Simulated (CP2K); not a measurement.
Consider thiophenol at its PBE geometry (Å).

```xyz
13

S     2.7933   -0.4012   -0.5068
C     1.0641   -0.1739   -0.2001
C     0.2132   -1.2671   -0.4370
C    -1.1588   -1.1478   -0.2105
C    -1.7021    0.0557    0.2489
C    -0.8554    1.1438    0.4802
C     0.5198    1.0355    0.2604
H     3.1766    0.8417   -0.1450
H     0.6262   -2.2096   -0.7973
H    -1.8066   -2.0046   -0.3968
H    -2.7736    0.1456    0.4221
H    -1.2647    2.0898    0.8354
H     1.1679    1.8921    0.4465
```

Method: CP2K XAS_TDP, all-electron GAPW, PBEh(45%), aug-cc-pVDZ, TDA, GW2X-corrected core level, ZORA, spin–orbit coupling.

Question: Predict the bright core excitations at the S L₂,₃ edge.

Leading lines: S1 168.23 eV. The leading line of an atom is its first one with 35 % of the strongest within 2.5 eV of its lowest line over the strength cut. Core ionisation energies at this level: S1 171.04/171.14/172.21 eV; the 2p½ level lies 1.12 eV above the 2p3/2 pair.

The first six lines of each atom computed with a strength over 0.0003:

```tsv
atom	energy (eV)	states	strength, one atom	above the computed threshold
S1 (bonded to C and H)	166.93	1	0.0016	
	167.19	1	0.0013	
	168.01	1	0.0012	
	168.23	1	0.0024	
	168.28	1	0.0010	
	168.31	1	0.0007
```

Lines are vertical, at one geometry, with no vibrational structure. GW2X ionisation energies and lines can be off by 1 to 2 eV either way, and a good line position may hide errors that cancel. Rydberg lines, and the discretised continuum above threshold, depend on the basis and the box.

The run (CP2K, core-level spectrum, PBEh(45%), all-electron, C6H6S, 13 atoms, basis aug-cc-pVDZ) took 33 s on 2 threads of Arm Neoverse V2, shared host.

[Banner, clock and machine lines of the logs are left out without a mark of their own.]

[Logs are printed without paths, hosts, clocks, repeated set-up lines and the standing remarks that a program may print on its own settings, such as how far it seeks lower states.]

[Hosts, paths, dates, database ids (printed as entryN), source tags and the programs' standing remarks are cut or masked in the printed files.]
